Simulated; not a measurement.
# Relaxing random alloy of the zinc-blende AlAs-InAs line, x = 0.125 (64 atoms), part 3 of 3

Aim: bring random alloy of the zinc-blende AlAs-InAs line, x = 0.125 (64 atoms) to a nearby minimum of the energy and see what moves.

Kohn-Sham DFT, PBE, PAW (set soft_2), plane waves.

The cell: 28 Al, 32 As and 4 In. The host structure and its lattice constant were typed by rule, without a check against the phase diagram.

So far. Step 3 (Cell and atoms relaxed): The relaxation changed the energy by -28.2 meV/atom, and atoms moved by 0.083 Å r.m.s., 0.21 Å at most. Step 6 (K-mesh 3×3×3): Forces differ from those of the single point at the relaxed geometry by 0.41 meV/Å r.m.s.; the energy by -1.1 meV/atom.

## 7. Functional r2SCAN (500 eV)

The meta-GGA r2SCAN uses the kinetic energy density as well as the density and its gradient. Besides, the cutoff goes from 420 to 500 eV.

This step: Kohn-Sham DFT, r2SCAN, PAW (set soft_2), plane waves.

input.yaml reads:

```yaml
crystal:
  lattice:
    - [11.56033, 0.00022, 0.00083]
    - [0.00022, 11.56332, -1.0e-05]
    - [0.00083, -1.0e-05, 11.5637]
  atoms:
    [... the 64 atom lines of step 5 ...]
kpoints:
  mp_grid: { grid: [2, 2, 2] }
hamiltonian:
  xc: r2scan
scf:
  occupations: { method: fermi_dirac, width: 0.1 }
output:
  forces: true
  stress: true
  populations: true
  dos:
    method: { smearing: { sigma: 0.08 } }
    de: 0.05
    projected: { site_lists: { Al: [Al], As: [As], In: [In] } }
  eigenvalues: true
```

On the command line:

```
> dft run input.yaml --threads 6 --pin off --max-ram 102400MiB --backend cuda --events-out ev --progress --plain --runs-dir out
```

Numbers of over 12 decimals in the logs are rounded to 6 here.

The program printed:

```text
[...]
GPU FFT provider: cuFFT
GPU libraries: cuBLAS 13.8.2, cuFFT 12.4.0, cuSOLVER 12.3.4
Crystal: 64 atoms, lattice volume = 1545.787 Å³
Basis set: ecut = 500 eV, 39127 PW (Γ), exchange–correlation on 360×360×360 points (64 copies of the dense FFT grid, shifted against one another)
Bands: 372, of which v1, the nominal top of the filled ones, is band 308 counted from 1 (307 counted from 0)
Symmetry: 1 space group operations
[...]
k-points: 8
[...]
GPU buffer pool allocated for 729000 grid points (all kernels)
[...]
SCF iter   1: F=—  HF=-193282.419546 eV  |F-HF|=—  |Δ(HF+E_count)|=         —  Δρ=3.70e-3  dr2=3.36e-1  dr2_τ=2.51e-1  ethr=1.77e-3  ⟨swp⟩=7.1  Hψ=11793  notcnv=0  defer=4
[...]
SCF iter   7: F=—  HF=-193282.947514 eV  |F-HF|=—  |Δ(HF+E_count)|=   1.81e-3  Δρ=4.10e-6  dr2=6.41e-7  dr2_τ=6.86e-9  ethr=8.15e-10  ⟨swp⟩=2.0  Hψ=5268  notcnv=0  defer=187
SCF iter   8: F=-193282.947514 eV  HF=-193282.947514 eV  |F-HF|=4.84e-8  |Δ(HF+E_count)|=   1.48e-8  Δρ=1.68e-6  dr2=5.57e-8  dr2_τ=5.93e-10  ethr=1.62e-11  ⟨swp⟩=11.8  Hψ=12865  notcnv=0
SCF 1 converged in 8 iterations: F = -193282.947514 eV  dr2 = 5.57e-8
[...]
SCF converged after 8 iterations
Free energy (F): -193282.947514 eV
[...]
Internal energy: -193282.947276 eV  (E = F + TS)
E sigma→0 (E₀):  -193282.947395 eV
Entropy (-TS):   -0.000237 eV (-0.004 meV/atom)
Fermi energy:    6.924465 eV
[...]
Σ components = -193282.947514   (vs F -193282.947514, Δ=0.00e0)
--- Forces (eV/Å), atoms counted from 1 ---
  atom   1  Al    -0.00276773    -0.00456174     0.00348808
  atom   2  As     0.00486328     0.00902946    -0.00235554
  atom   3  Al    -0.00102626    -0.00995700     0.01732819
  atom   4  As     0.02599483     0.01940892    -0.02963251
[...]
atom  64  As     0.00301224    -0.00458642     0.00987333
  max |Σ_I F_I| component: 5.28e-6 eV/Å
--- Stress (GPa, compression-positive) ---
       -1.919773       0.004053      -0.002139
        0.004053      -1.918165       0.000259
       -0.002139       0.000259      -1.920868
  P = ⅓ Tr σ = -1.9196 GPa (-19.196 kbar)
--- Band table (eV; the first three rows and the last of 8) ---
[...]
--- Löwdin populations: 64 sites ---
  site symbol       q [e]
     0     Al      2.5456
     1     As     15.3990
     2     Al      2.5488
[...]
63     As     15.3963
  spilling = 0.002752 (of n_electrons = 616.000000)
```

Wall time 11 s (1 × NVIDIA H100 80GB HBM3 with 6 threads of AMD EPYC 7R13 (Zen 3), shared host); peak memory 3 GiB; 21 s of CPU time.

That memory is the host's; the program planned up to 20.3 GiB on the GPU.

Geometry and reference: those of the single point at the relaxed geometry.

Forces differ from those of the single point at the relaxed geometry by 13 meV/Å r.m.s.; the pressure by -1.9 GPa and the gap by +0.41 eV.

## 8. Functional PBEsol

PBEsol restores the gradient expansion of exchange for slowly varying densities and usually gives shorter bonds in solids than PBE.

This step: Kohn-Sham DFT, PBEsol, PAW (set soft_2), plane waves.

Edit input.yaml of step 7 so:

```diff
@@ -10,3 +10,3 @@
 hamiltonian:
-  xc: r2scan
+  xc: pbesol
 scf:
```

The program printed:

```text
[...]
GPU FFT provider: cuFFT
GPU libraries: cuBLAS 13.8.2, cuFFT 12.4.0, cuSOLVER 12.3.4
Crystal: 64 atoms, lattice volume = 1545.787 Å³
Basis set: ecut = 420 eV, 30215 PW (Γ), exchange–correlation on 160×160×160 points (8 copies of the dense FFT grid, shifted against one another)
Bands: 372, of which v1, the nominal top of the filled ones, is band 308 counted from 1 (307 counted from 0)
Symmetry: 1 space group operations
[...]
k-points: 8
[...]
GPU buffer pool allocated for 512000 grid points (all kernels)
[...]
SCF iter   1: F=—  HF=-190831.194279 eV  |F-HF|=—  |Δ(HF+E_count)|=         —  Δρ=3.05e-3  dr2=2.77e-1  ethr=1.77e-3  ⟨swp⟩=6.6  Hψ=11694  notcnv=0  defer=3
[...]
SCF iter   7: F=—  HF=-190831.115521 eV  |F-HF|=—  |Δ(HF+E_count)|=   2.08e-6  Δρ=4.03e-6  dr2=2.78e-7  ethr=4.16e-10  ⟨swp⟩=2.0  Hψ=5289  notcnv=0  defer=13
SCF iter   8: F=-190831.115521 eV  HF=-190831.115521 eV  |F-HF|=1.26e-8  |Δ(HF+E_count)|=   3.04e-7  Δρ=1.06e-6  dr2=2.61e-8  ethr=1.62e-11  ⟨swp⟩=10.9  Hψ=13274  notcnv=0
SCF 1 converged in 8 iterations: F = -190831.115521 eV  dr2 = 2.61e-8
[...]
SCF converged after 8 iterations
Free energy (F): -190831.115521 eV
[...]
Internal energy: -190831.113419 eV  (E = F + TS)
E sigma→0 (E₀):  -190831.114470 eV
Entropy (-TS):   -0.002102 eV (-0.033 meV/atom)
Fermi energy:    6.793786 eV
[...]
Σ components = -190831.115521   (vs F -190831.115521, Δ=0.00e0)
--- Forces (eV/Å), atoms counted from 1 ---
  atom   1  Al    -0.00072346    -0.00042595     0.00108005
  atom   2  As    -0.00008355     0.00125901    -0.00178434
  atom   3  Al     0.00033343    -0.00093658     0.00271322
  atom   4  As     0.04407271     0.04240407    -0.04208772
[...]
atom  64  As     0.00062697    -0.00131722    -0.00089178
  max |Σ_I F_I| component: 3.07e-6 eV/Å
--- Stress (GPa, compression-positive) ---
       -2.015131       0.000971      -0.003539
        0.000971      -2.021238       0.000211
       -0.003539       0.000211      -2.021121
  P = ⅓ Tr σ = -2.0192 GPa (-20.192 kbar)
--- Band table (eV; the first three rows and the last of 8) ---
[...]
--- Löwdin populations: 64 sites ---
  site symbol       q [e]
     0     Al      2.6113
     1     As     15.3393
     2     Al      2.6142
[...]
63     As     15.3365
  spilling = 0.002482 (of n_electrons = 616.000000)
```

Wall time 6.7 s (1 × NVIDIA H100 80GB HBM3 with 6 threads); peak memory 2.6 GiB.

That memory is the host's; the program planned up to 18.5 GiB on the GPU.

Geometry and reference: those of the single point at the relaxed geometry.

Forces differ from those of the single point at the relaxed geometry by 21 meV/Å r.m.s.; the pressure by -2.0 GPa and the gap by -0.083 eV.

## 9. What each setting buys

Each row is set against the single point at the relaxed geometry (Kohn-Sham DFT, PBE, PAW (set soft_2), plane waves; r.m.s. force component 0.00101 eV/Å). Energies are set beside the reference only for runs with its functional, potentials and electron count. Times are for 1 × NVIDIA H100 80GB HBM3 with 6 threads of AMD EPYC 7R13 (Zen 3), shared host. The reference's time includes grids, which some other runs skip.

| run | Δ force, r.m.s. (meV/Å) | Δ energy (meV/atom) | Δ pressure (GPa) | Δ gap (eV) | cycles | time | host memory (GiB) | planned on the GPU (GiB) |
| --- | --- | --- | --- | --- | --- | --- | --- | --- |
| reference | - | - | - | - | 8 | 10 s | 2.5 | 18 |
| k-mesh 3×3×3 | 0.406 | -1.08 | 0.011 | 4.0e-4 | 8 | 13 s | 2.6 | 29 |
| functional r2SCAN (500 eV) | 13.3 | - | -1.92 | 0.413 | 8 | 11 s | 3.0 | 20 |
| functional PBEsol | 21.3 | - | -2.02 | -0.0829 | 8 | 6.7 s | 2.6 | 18 |

## 10. Outcome

* energy change in the relaxation: -28.21 meV/atom
* r.m.s. displacement: 0.083 Å
* largest displacement: 0.212 Å
* free energy per atom: -3013.5422 eV/atom
* density: 3.88 g/cm³
* pressure: 0.0007242 GPa
* r.m.s. force component: 0.00101 eV/Å
* gap (highest filled to lowest empty level): 1.423 eV
* wall time of the 6 DFT runs: 65 s

**Reading.** Relaxation lowers the energy by 28.2 meV/atom and moves atoms by 0.083 Å r.m.s.; the r.m.s. force component goes from 0.46 to 0.0010 eV/Å. Displacements are taken in the final cell, so they leave out its strain. By the final cutoffs no bond was broken or made. The cell shrank by 0.3 % in volume. From the first step to the last the energy fell by 1.806 eV, across changes of basis, and the largest move was 0.21 Å (As16). The As-In bonds change most in mean length: from 2.508 Å (spread 0.022) to 2.640 Å (spread 0.007). Counting bonds as in the table, all Al atoms have 4, all As atoms have 4 and all In atoms have 4 bonded neighbours. The highest filled and lowest empty levels differ by 1.42 eV (on the run's k-points); a semilocal functional tends to put such gaps too low.

Among the changes of functional, dispersion, potentials or spin set against this reference, functional PBEsol moves the forces most, by 21 meV/Å r.m.s.

[Logs are printed without paths, hosts, clocks, repeated set-up lines and the standing remarks that a program may print on its own settings, such as how far it seeks lower states.]

[Hosts, paths, dates, database ids (printed as entryN), source tags and the programs' standing remarks are cut or masked in the printed files.]
